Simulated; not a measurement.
# Calculated records

## Localised basis functions on amorphous Si (100 atoms)

The cell holds 100 atoms: 100 Si. Its edges and angles: a = 12.727 Å, b = 12.727 Å, c = 12.727 Å, α = 90.0°, β = 90.0°, γ = 90.0°. 100 atoms (100 Si) placed at random at 2.26 g/cm^3, melted at 2500 K for 10 ps at fixed volume with the EDIP (Justo, Bazant, Kaxiras, Bulatov and Yip, Phys. Rev. B 58, 2539 (1998)). Quenched from 2500 K to 700 K at 500 K/ps and fixed volume, annealed at 700 K for 50 ps, held 5 ps.

| Quantity | Value |
| --- | --- |
| method | Kohn-Sham DFT, PBE, PAW (set soft_2), plane waves (and 3 further levels or steps) |
| program | unnamed code |
| settings of one run | cutoff 420 eV, 1×1×1 k-mesh, Fermi-Dirac occupations, smearing width 0.025 eV, threads 4, repeats 1×1×1, PAW set soft 2 |
| cost | 12 runs, 9.4 min in all on 4 threads of Intel Xeon Platinum 8488C (Sapphire Rapids), shared host (the runs of this entry) |
| notes | One k-point samples the zone, so gaps and level spacings can miss the band edges. The pressure of a single frame lacks the kinetic term. Only the Γ point is sampled, in a cell whose shortest periodic width is 13 Å, which is coarse for a cell with partly filled levels. |
| free energy per atom | -635.4188 eV/atom |
| pressure | -0.9883 GPa |
| r.m.s. force component | 0.7018 eV/Å |
| wall time of the 12 DFT runs | 9.4 min |

Against plane waves at 750 eV, the forces differ by 0.26 meV/Å (0.036 %) with support functions medium, and by 0.027 meV/Å in the closest run (support functions high). At 100 atoms the fastest of the runs at a preset level, support functions low, takes 1.9 times the time of plane waves, in 10 SCF cycles against 9.

[Hosts, paths, dates, database ids (printed as entryN), source tags and the programs' standing remarks are cut or masked in the printed files.]
